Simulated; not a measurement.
**Decaying states in the gap of KBaAsWO6**

Wanted: the relaxed cell of KBaAsWO6, its band edges and its decay constants. It is built by putting As for Bi in the KBaBiWO6 structure of space group F-43m, with the volume rescaled by atomic radii. The parent structure comes from the Materials Project.

Program: an electronic-structure code. Level of theory: LDA DFT, plane waves, PAW files, in the first sound run; inputs show where later runs differ. Results are calculated unless marked as measured.

The structure was built from a prototype and need not be the compound's stable phase.

### 1. The structure

Symmetry: F-43m, No. 216, cubic system. Conventional cell: a = 8.466 Å, b = 8.466 Å, c = 8.466 Å, α = 90.00°, β = 90.00°, γ = 90.00°. K has 12 O at 3.00 Å and 4 As at 3.67 Å and 4 W at 3.67 Å nearest. Ba has 12 O at 3.00 Å and 4 As at 3.67 Å and 4 W at 3.67 Å nearest. Nearest to As lie 6 O at 2.30 Å and 4 Ba at 3.67 Å and 4 K at 3.67 Å. W has 6 O at 1.93 Å nearest. O has 1 W at 1.93 Å and 1 As at 2.30 Å and 2 K at 3.00 Å and 2 Ba at 3.00 Å nearest. It derives from KBaBiWO6. As for Bi in the KBaBiWO6 structure of space group F-43m. Farther neighbours and most contacts between anions are not listed.

### 2. Cell and atoms at rest

The substituted atoms don't fit the parent's cell, so cell and atoms relax together. A small smearing keeps the run stable in case the gap closes on the way.

The input, input.yaml:

```yaml
crystal:
  lattice:
    - [0.0, 4.2327906253, 4.2327906253]
    - [4.2327906253, 0.0, 4.2327906253]
    - [4.2327906253, 4.2327906253, 0.0]
  atoms:
    - { symbol: K, position: [0.25, 0.25, 0.25] }
    - { symbol: Ba, position: [0.75, 0.75, 0.75] }
    - { symbol: As, position: [0.0, 0.0, 0.0] }
    - { symbol: W, position: [0.5, 0.5, 0.5] }
    - { symbol: O, position: [0.72784969, 0.27215031, 0.27215031] }
    - { symbol: O, position: [0.27215031, 0.72784969, 0.72784969] }
    - { symbol: O, position: [0.27215031, 0.72784969, 0.27215031] }
    - { symbol: O, position: [0.72784969, 0.27215031, 0.72784969] }
    - { symbol: O, position: [0.27215031, 0.27215031, 0.72784969] }
    - { symbol: O, position: [0.72784969, 0.72784969, 0.27215031] }
kpoints:
  mp_grid: { grid: [4, 4, 4] }
scf:
  occupations: { method: gaussian, width: 0.03 }
hamiltonian:
  xc: lda
output:
  forces: true
  stress: true
relax:
  f_tol: 0.02
  max_steps: 60
  cell: {}
```

Command:

```bash
$ dft run input.yaml --threads 2 --pin off --max-ram 4096MiB --backend cpu --events-out ev --progress --plain --runs-dir out
```

Numbers of over 12 decimals in the logs are rounded to 6 here.

What it wrote:

```text
Engine: dft, x86_64-unknown-linux-gnu
Pseudopotentials: kind: paw
Pseudopotential: K, paw, valence charge 9, recommended cutoff 420 eV (normal), K.paw
Pseudopotential: Ba, paw, valence charge 10, recommended cutoff 420 eV (normal), Ba.paw
Pseudopotential: As, paw, valence charge 15, recommended cutoff 420 eV (normal), As.paw
Pseudopotential: W, paw, valence charge 14, recommended cutoff 420 eV (normal), W.paw
Pseudopotential: O, paw, valence charge 6, recommended cutoff 420 eV (normal), O.paw
Functional definition: SPW92
  exchange = slater_x
  correlation = pw_c
Crystal: 10 atoms, lattice volume = 151.674 Å³
Basis set: ecut = 420 eV, 2975 PW (Γ)
Bands: 52, of which v1, the nominal top of the filled ones, is band 42 counted from 1 (41 counted from 0)
Symmetry: 24 space group operations
Space group: F-43m (ITA 216), of the structure as read, at distance tolerance 5.3e-5 Å
k-points: 8 of 64 (time reversal used)
Non-local potential: K, projectors of the file, l = 0: 3, l = 1: 2, l = 2: 2
Non-local potential: Ba, projectors of the file, l = 0: 3, l = 1: 2, l = 2: 2, l = 3: 2
Non-local potential: As, projectors of the file, l = 0: 2, l = 1: 2, l = 2: 3, l = 3: 1
Non-local potential: W, projectors of the file, l = 0: 3, l = 1: 2, l = 2: 2, l = 3: 1
Non-local potential: O, projectors of the file, l = 0: 2, l = 1: 2, l = 2: 1
PAW form: soft (Blöchl's): semilocal exchange-correlation on the pseudo side does not see the compensation charge
PAW frozen core: K, regenerated for the run's functional, and the local potential with it (the file was generated under x = pbe(κ = 0.804, μ = 0.219515), c = pbe(β = 0.066725))
PAW frozen core: Ba, regenerated for the run's functional, and the local potential with it (the file was generated under x = pbe(κ = 0.804, μ = 0.219515), c = pbe(β = 0.066725))
PAW frozen core: As, regenerated for the run's functional, and the local potential with it (the file was generated under x = pbe(κ = 0.804, μ = 0.219515), c = pbe(β = 0.066725))
PAW frozen core: W, regenerated for the run's functional, and the local potential with it (the file was generated under x = pbe(κ = 0.804, μ = 0.219515), c = pbe(β = 0.066725))
PAW frozen core: O, regenerated for the run's functional, and the local potential with it (the file was generated under x = pbe(κ = 0.804, μ = 0.219515), c = pbe(β = 0.066725))
PAW one-centre angular grid: K, 110 points (default); XC on 64 Gauss nodes
PAW one-centre angular grid: Ba, 194 points (default); XC on 64 Gauss nodes
PAW one-centre angular grid: As, 590 points (default); XC on 64 Gauss nodes
PAW one-centre angular grid: W, 590 points (default); XC on 64 Gauss nodes
PAW one-centre angular grid: O, 110 points (default); XC on 64 Gauss nodes
Initial density: superposition of atomic densities (neutral atoms: chi_scale 0, normalization atom), corrected by the library's trained network
Initial wavefunctions: pseudopotential atomic-orbital guess
Functional: x = slater, c = lda
SCF iter   1: F=—  HF=-25515.790898 eV  |F-HF|=—  |Δ(HF+E_count)|=         —  Δρ=1.61e-2  dr2=3.88e-1  ethr=1.77e-3  ⟨swp⟩=7.8  Hψ=1825  notcnv=0
preconditioner: auto → Resta (q_TF=auto, 2.472 Å⁻¹)  ε∞=5.1  [insulator: Δε(μ)=2.122 eV  Ē_g=11.715 eV  σ=0.030 eV  W_gap=1.00  n_scr=50 (ndim 8)  ℏωp=23.7 eV  f_vac=0.021  D(μ)=0.00/eV (n_scr^D=0)  ε∞_Penn≈5.1]
SCF iter   2: F=—  HF=-25515.709640 eV  |F-HF|=—  |Δ(HF+E_count)|=   8.13e-2  Δρ=6.25e-3  dr2=4.13e-2  ethr=4.62e-4  ⟨swp⟩=2.2  Hψ=709  notcnv=0  defer=30
SCF iter   3: F=—  HF=-25515.700943 eV  |F-HF|=—  |Δ(HF+E_count)|=   8.70e-3  Δρ=2.27e-3  dr2=5.65e-3  ethr=4.91e-5  ⟨swp⟩=2.0  Hψ=697  notcnv=0  defer=32
SCF iter   4: F=—  HF=-25515.699580 eV  |F-HF|=—  |Δ(HF+E_count)|=   1.36e-3  Δρ=6.22e-4  dr2=6.34e-4  ethr=6.72e-6  ⟨swp⟩=2.0  Hψ=531  notcnv=0  defer=32
SCF iter   5: F=—  HF=-25515.699484 eV  |F-HF|=—  |Δ(HF+E_count)|=   9.59e-5  Δρ=1.35e-4  dr2=3.47e-5  ethr=7.55e-7  ⟨swp⟩=2.2  Hψ=589  notcnv=0  defer=32
SCF iter   6: F=—  HF=-25515.699587 eV  |F-HF|=—  |Δ(HF+E_count)|=   1.03e-4  Δρ=2.14e-5  dr2=1.58e-6  ethr=4.13e-8  ⟨swp⟩=2.2  Hψ=677  notcnv=0  defer=32
SCF iter   7: F=—  HF=-25515.699587 eV  |F-HF|=—  |Δ(HF+E_count)|=   3.02e-7  Δρ=7.29e-6  dr2=1.71e-7  ethr=1.88e-9  ⟨swp⟩=2.0  Hψ=697  notcnv=0  defer=32
SCF iter   8: F=-25515.699587 eV  HF=-25515.699587 eV  |F-HF|=5.10e-8  |Δ(HF+E_count)|=   7.29e-8  Δρ=3.17e-6  dr2=2.69e-8  ethr=1.19e-10  ⟨swp⟩=4.8  Hψ=1461  notcnv=0
SCF 1 converged in 8 iterations: F = -25515.699587 eV  dr2 = 2.69e-8
  greatest PAW one-centre occupation: 1.000 electrons in one spin orbital (limit 2), on the W atom at site 3 (counted from 0), in its partial waves of l = 0
relax step   1: F+E_penalty+E_count = -25515.69958685 eV  Δ(F+E_penalty+E_count) = +0.000e0 eV  max|allowed force component| = 8.076e-1 eV/Å  Δτ_max = 0.0000 Å  P = -14.145 GPa  Ω = 151.674 Å³  (8 SCF iters, dr2 threshold 1.00e-7 eV, accepted)
Crystal: 10 atoms, lattice volume = 130.560 Å³
Basis set: ecut = 420 eV, 2637 PW (Γ)
Initial density: handed on by an earlier stage of this run
Initial wavefunctions: those handed on with the density
iter 1 solved again at ethr=4.08e-4 eV; its pass at ethr=3.10e-3 eV (dr2=3.42e-1 eV) is discarded
SCF iter   1: F=—  HF=-25517.144873 eV  |F-HF|=—  |Δ(HF+E_count)|=         —  Δρ=1.60e-2  dr2=3.40e-1  ethr=4.08e-4  ⟨swp⟩=2.2  Hψ=2204  notcnv=0
preconditioner: auto → Resta (q_TF=auto, 2.535 Å⁻¹)  ε∞=5.0  [insulator: Δε(μ)=1.677 eV  Ē_g=12.854 eV  σ=0.030 eV  W_gap=1.00  n_scr=26 (ndim 8)  ℏωp=25.6 eV  f_vac=0.002  D(μ)=0.00/eV (n_scr^D=0)  ε∞_Penn≈5.0]
SCF iter   2: F=—  HF=-25517.079906 eV  |F-HF|=—  |Δ(HF+E_count)|=   6.50e-2  Δρ=7.01e-3  dr2=7.83e-2  ethr=4.05e-4  ⟨swp⟩=2.9  Hψ=669  notcnv=0
SCF iter   3: F=—  HF=-25517.061124 eV  |F-HF|=—  |Δ(HF+E_count)|=   1.88e-2  Δρ=1.53e-3  dr2=4.41e-3  ethr=9.32e-5  ⟨swp⟩=3.8  Hψ=704  notcnv=0
SCF iter   4: F=—  HF=-25517.059751 eV  |F-HF|=—  |Δ(HF+E_count)|=   1.37e-3  Δρ=4.00e-4  dr2=3.87e-4  ethr=5.25e-6  ⟨swp⟩=2.1  Hψ=759  notcnv=0
SCF iter   5: F=—  HF=-25517.059718 eV  |F-HF|=—  |Δ(HF+E_count)|=   3.30e-5  Δρ=1.71e-4  dr2=7.66e-5  ethr=4.60e-7  ⟨swp⟩=2.0  Hψ=740  notcnv=0
SCF iter   6: F=—  HF=-25517.059683 eV  |F-HF|=—  |Δ(HF+E_count)|=   3.48e-5  Δρ=3.99e-5  dr2=4.18e-6  ethr=9.12e-8  ⟨swp⟩=2.0  Hψ=712  notcnv=0
SCF iter   7: F=-25517.059681 eV  HF=-25517.059681 eV  |F-HF|=1.61e-7  |Δ(HF+E_count)|=   1.95e-6  Δρ=1.12e-5  dr2=2.86e-7  ethr=1.19e-9  ⟨swp⟩=5.0  Hψ=1610  notcnv=0
SCF 2 converged in 7 iterations: F = -25517.059681 eV  dr2 = 2.86e-7
relax step   2: F+E_penalty+E_count = -25517.05968078 eV  Δ(F+E_penalty+E_count) = -1.360e0 eV  max|allowed force component| = 1.122e-1 eV/Å  Δτ_max = 0.0763 Å  P = +0.977 GPa  Ω = 130.560 Å³  energy of the carried Pulay correction = +9.450e-2 eV  (7 SCF iters, dr2 threshold 1.00e-6 eV, accepted)
Crystal: 10 atoms, lattice volume = 131.295 Å³
iter 1 solved again at ethr=9.46e-7 eV; its pass at ethr=3.10e-3 eV (dr2=7.95e-4 eV) is discarded
SCF iter   1: F=—  HF=-25517.058534 eV  |F-HF|=—  |Δ(HF+E_count)|=         —  Δρ=8.32e-4  dr2=6.52e-4  ethr=9.46e-7  ⟨swp⟩=2.1  Hψ=1854  notcnv=0
preconditioner: auto → Resta (q_TF=auto, 2.533 Å⁻¹)  ε∞=5.0  [insulator: Δε(μ)=1.391 eV  Ē_g=12.774 eV  σ=0.030 eV  W_gap=1.00  n_scr=26 (ndim 8)  ℏωp=25.5 eV  f_vac=0.006  D(μ)=0.00/eV (n_scr^D=0)  ε∞_Penn≈5.0]
SCF iter   2: F=—  HF=-25517.058376 eV  |F-HF|=—  |Δ(HF+E_count)|=   1.58e-4  Δρ=2.91e-4  dr2=9.06e-5  ethr=7.76e-7  ⟨swp⟩=2.0  Hψ=554  notcnv=0
SCF iter   3: F=—  HF=-25517.058351 eV  |F-HF|=—  |Δ(HF+E_count)|=   2.48e-5  Δρ=7.60e-5  dr2=9.06e-6  ethr=1.08e-7  ⟨swp⟩=2.1  Hψ=630  notcnv=0
iter 4 did not close the SCF: its close was put off for the readings that it lacked (scf_convergence_deferred on its scf_iter line)
SCF iter   4: F=-25517.058348 eV  HF=-25517.058349 eV  |F-HF|=8.30e-7  |Δ(HF+E_count)|=   2.46e-6  Δρ=1.46e-5  dr2=5.50e-7  ethr=1.08e-8  ⟨swp⟩=2.0  Hψ=730  notcnv=0
iter 5 did not close the SCF: its close was put off for the readings that it lacked (scf_convergence_deferred on its scf_iter line)
SCF iter   5: F=-25517.058348 eV  HF=-25517.058349 eV  |F-HF|=1.09e-7  |Δ(HF+E_count)|=   3.98e-7  Δρ=8.05e-6  dr2=1.51e-7  ethr=6.55e-10  ⟨swp⟩=2.0  Hψ=718  notcnv=0
SCF iter   6: F=-25517.058348 eV  HF=-25517.058348 eV  |F-HF|=7.08e-9  |Δ(HF+E_count)|=   6.30e-8  Δρ=1.69e-6  dr2=9.96e-9  ethr=1.80e-10  ⟨swp⟩=2.6  Hψ=1361  notcnv=0
SCF 3 converged in 6 iterations: F = -25517.058348 eV  dr2 = 9.96e-9
relax step   3: F+E_penalty+E_count = -25517.05834844 eV  Δ(F+E_penalty+E_count) = +1.332e-3 eV  max|allowed force component| = 2.268e-2 eV/Å  Δτ_max = 0.0006 Å  P = -0.113 GPa  Ω = 131.295 Å³  energy of the carried Pulay correction = +9.098e-2 eV  (6 SCF iters, dr2 threshold 1.00e-6 eV, accepted)
[...]
relax step   4: F+E_penalty+E_count = -25517.05913037 eV  Δ(F+E_penalty+E_count) = -7.819e-4 eV  max|allowed force component| = 3.636e-3 eV/Å  Δτ_max = 0.0010 Å  P = +0.002 GPa  Ω = 131.153 Å³  energy of the carried Pulay correction = +9.166e-2 eV  (6 SCF iters, dr2 threshold 3.22e-8 eV, accepted)
[...]
relax step   5: F+E_penalty+E_count = -25517.01411966 eV  Δ(F+E_penalty+E_count) = +4.501e-2 eV  max|allowed force component| = 2.203e-3 eV/Å  Δτ_max = 0.0000 Å  P = -0.641 GPa  Ω = 131.153 Å³  stress off target by 6.41e-1 GPa  SCF on the basis re-selected at this cell (its energy is not comparable with the rows above)  (7 SCF iters)
[...]
relax step   6: F+E_penalty+E_count = -25517.01751338 eV  Δ(F+E_penalty+E_count) = -3.394e-3 eV  max|allowed force component| = 4.774e-4 eV/Å  Δτ_max = 0.0011 Å  P = +0.008 GPa  Ω = 130.637 Å³  energy of the carried Pulay correction = +2.376e-3 eV  (6 SCF iters, dr2 threshold 1.00e-6 eV, accepted)
iter 1 solved again at ethr=1.01e-7 eV; its pass at ethr=3.10e-3 eV (dr2=8.45e-5 eV) is discarded
SCF iter   1: F=—  HF=-25517.014521 eV  |F-HF|=—  |Δ(HF+E_count)|=         —  Δρ=4.92e-5  dr2=4.93e-7  ethr=1.01e-7  ⟨swp⟩=3.6  Hψ=3221  notcnv=0
preconditioner: auto → Resta (q_TF=auto, 2.535 Å⁻¹)  ε∞=5.0  [insulator: Δε(μ)=1.347 eV  Ē_g=12.812 eV  σ=0.030 eV  W_gap=1.00  n_scr=26 (ndim 8)  ℏωp=25.6 eV  f_vac=0.005  D(μ)=0.00/eV (n_scr^D=0)  ε∞_Penn≈5.0]
SCF iter   2: F=—  HF=-25517.014516 eV  |F-HF|=—  |Δ(HF+E_count)|=   4.17e-6  Δρ=2.28e-5  dr2=8.64e-8  ethr=5.86e-10  ⟨swp⟩=2.4  Hψ=683  notcnv=0
SCF iter   3: F=—  HF=-25517.014516 eV  |F-HF|=—  |Δ(HF+E_count)|=   2.09e-8  Δρ=4.71e-6  dr2=5.30e-9  ethr=1.03e-10  ⟨swp⟩=2.5  Hψ=699  notcnv=0
SCF iter   4: F=—  HF=-25517.014516 eV  |F-HF|=—  |Δ(HF+E_count)|=  7.53e-10  Δρ=2.50e-7  dr2=1.86e-10  ethr=6.31e-12  ⟨swp⟩=2.1  Hψ=675  notcnv=0
iter 5 did not close the SCF: its close was put off for the readings that it lacked (scf_convergence_deferred on its scf_iter line)
SCF iter   5: F=-25517.014516 eV  HF=-25517.014516 eV  |F-HF|=5.82e-11  |Δ(HF+E_count)|=  7.64e-11  Δρ=1.24e-7  dr2=6.38e-11  ethr=1.00e-12  ⟨swp⟩=2.0  Hψ=469  notcnv=0
SCF iter   6: F=-25517.014516 eV  HF=-25517.014516 eV  |F-HF|=3.64e-12  |Δ(HF+E_count)|=  4.00e-11  Δρ=3.02e-8  dr2=2.60e-12  ethr=1.00e-12  ⟨swp⟩=3.1  Hψ=1530  notcnv=0
SCF 7 converged in 6 iterations: F = -25517.014516 eV  dr2 = 2.60e-12
relax step   7: F+E_penalty+E_count = -25517.01451642 eV  Δ(F+E_penalty+E_count) = +2.997e-3 eV  max|allowed force component| = 5.184e-4 eV/Å  Δτ_max = 0.0000 Å  P = -0.010 GPa  Ω = 130.637 Å³  stress off target by 1.03e-2 GPa  SCF on the basis re-selected at this cell (its energy is not comparable with the rows above)  (6 SCF iters)
basis re-selected at this cell: Δ(F+E_penalty+E_count) = +2.997e-3 eV, ΔP = -0.018 GPa vs the last step (what re-selecting the basis moved, of the pressure what is left beyond the Pulay correction that the steps carried, after the strain that the cell walked since its last selection, with what the two solves' SCF thresholds leave and, on support functions, any second-order correction that the steps lacked; it is no m [...]
SCF converged after 6 iterations
Free energy (F): -25517.014516 eV
Harris-Foulkes:  -25517.014516 eV  (|F-HF|=3.64e-12)
Internal energy: -25517.014516 eV  (E = F + TS)
E sigma→0 (E₀):  -25517.014516 eV
Fermi energy:    11.333747 eV
--- Per-component energies (eV) ---
  E_band       = -500.078543
  E_kinetic    = 2023.626161
  E_local      = -5483.448690  (includes V_loc(G=0)·N_el)
  E_nonlocal   = -286.944908
  E_hartree    = 2307.727051
  E_xc         = -1082.391113
  E_vxc        = -1181.534419  (∫ρ·V_xc dr)
  E_paw        = -16742.362282  (= ΣΔE_a)
  E_vpaw       = -187.245644  (= ΣTr[D̂ρ^β])
  E_aug_tail   = 0.014882  (compensation charges beyond the density's cutoff)
  E_ewald      = -6256.715545
  E_core_change = 3.479927  (= ΣΔE_core)
  E_smearing   = -0.000000  (= −TS)
  E_closure    = 0.000000  (closes the sum)
  Σ components = -25517.014516   (vs F -25517.014516, Δ=0.00e0)
--- Forces (eV/Å), atoms counted from 1 ---
  atom   1  K     -0.00000000    -0.00000000    -0.00000000
  atom   2  Ba    -0.00000000     0.00000000     0.00000000
  atom   3  As     0.00000000     0.00000000     0.00000000
  atom   4  W     -0.00000000    -0.00000000    -0.00000000
  atom   5  O     -0.00051838    -0.00000000    -0.00000000
  atom   6  O      0.00051838     0.00000000     0.00000000
  atom   7  O     -0.00000000    -0.00051838     0.00000000
  atom   8  O      0.00000000     0.00051838    -0.00000000
  atom   9  O     -0.00000000    -0.00000000    -0.00051838
  atom  10  O      0.00000000    -0.00000000     0.00051838
  max |Σ_I F_I| component: 6.36e-17 eV/Å
--- Stress (GPa, compression-positive) ---
       -0.010279      -0.000000      -0.000000
       -0.000000      -0.010279       0.000000
       -0.000000       0.000000      -0.010279
  P = ⅓ Tr σ = -0.0103 GPa (-0.103 kbar)
--- Relaxed structure (5 steps of the walk, 5 accepted, 2 SCFs on fresh bases) ---
  F+E_penalty+E_count = -25517.01451642 eV   max|allowed force component| = 5.184e-4 eV/Å   (the final SCF, on the basis selected at the relaxed cell)
  cell:  # Å, volume = 130.6369 Å³
    - [0, 4.027282, 4.027282]
    - [4.027282, 0, 4.027282]
    - [4.027282, 4.027282, 0]
  atoms:
    - { symbol: K, position: [0.25, 0.25, 0.25] }
    - { symbol: Ba, position: [0.75, 0.75, 0.75] }
    - { symbol: As, position: [-3.265830730337668e-19, 0, 3.265830730337697e-19] }
    - { symbol: W, position: [0.5, 0.5, 0.5] }
    - { symbol: O, position: [0.737180, 0.262820, 0.262820] }
    - { symbol: O, position: [0.262820, 0.737180, 0.737180] }
    - { symbol: O, position: [0.262820, 0.737180, 0.262820] }
    - { symbol: O, position: [0.737180, 0.262820, 0.737180] }
    - { symbol: O, position: [0.262820, 0.262820, 0.737180] }
    - { symbol: O, position: [0.737180, 0.737180, 0.262820] }
```

Elapsed: 12 s, on 2 threads of AMD EPYC 9R45, shared host; peak memory 0.52 GiB; 18 s of CPU time.

The steps of the relaxation:

| step | energy less that of the first step (eV) | largest force component (eV/Å) | pressure (GPa) | volume (Å³) |
| --- | --- | --- | --- | --- |
| 1 | 0.0000 | 0.8076 | -14.15 | 151.67 |
| 2 | -1.3601 | 0.1122 | 0.98 | 130.56 |
| 3 | -1.3588 | 0.0227 | -0.11 | 131.29 |
| 4 | -1.3595 | 0.0036 | 0.00 | 131.15 |
| 5* | -1.3145 | 0.0022 | -0.64 | 131.15 |
| 6 | -1.3179 | 0.0005 | 0.01 | 130.64 |
| 7* | -1.3149 | 0.0005 | -0.01 | 130.64 |

Relaxation steps marked * repeat the geometry before them on a plane-wave basis chosen anew for their cell, so energy and pressure can jump there.

Forces are held to the 24 operations that the run works with; a distortion that breaks them can't arise in this run.

| conventional cell, symmetrised | before | after | change |
| --- | --- | --- | --- |
| a (Å) | 8.466 | 8.055 | -4.9 % |
| b (Å) | 8.466 | 8.055 | -4.9 % |
| c (Å) | 8.466 | 8.055 | -4.9 % |
| volume (Å³/atom) | 15.17 | 13.06 | -13.9 % |

The atoms that moved most (Å, as changes of fractional coordinates times the final cell):

| atom | dx | dy | dz | length |
| --- | --- | --- | --- | --- |
| O8 | 0.000 | 0.075 | 0.000 | 0.075 |
| O5 | -0.075 | 0.000 | 0.000 | 0.075 |
| O7 | 0.000 | -0.075 | 0.000 | 0.075 |
| O10 | 0.000 | 0.000 | 0.075 | 0.075 |
| O6 | 0.075 | 0.000 | 0.000 | 0.075 |
| O9 | 0.000 | 0.000 | -0.075 | 0.075 |

This step gave:

```yaml
free_energy: -25517.0145 eV
fermi_energy: 11.33 eV
pressure: -0.01028 GPa
```

The largest force component on a free atom ends at 5.2e-4 eV/Å.

(Part 1 of 3 ends here.)

[Logs are printed without paths, hosts, clocks, repeated set-up lines and the standing remarks that a program may print on its own settings, such as how far it seeks lower states.]

[Hosts, paths, dates, database ids (printed as entryN), source tags and the programs' standing remarks are cut or masked in the printed files.]
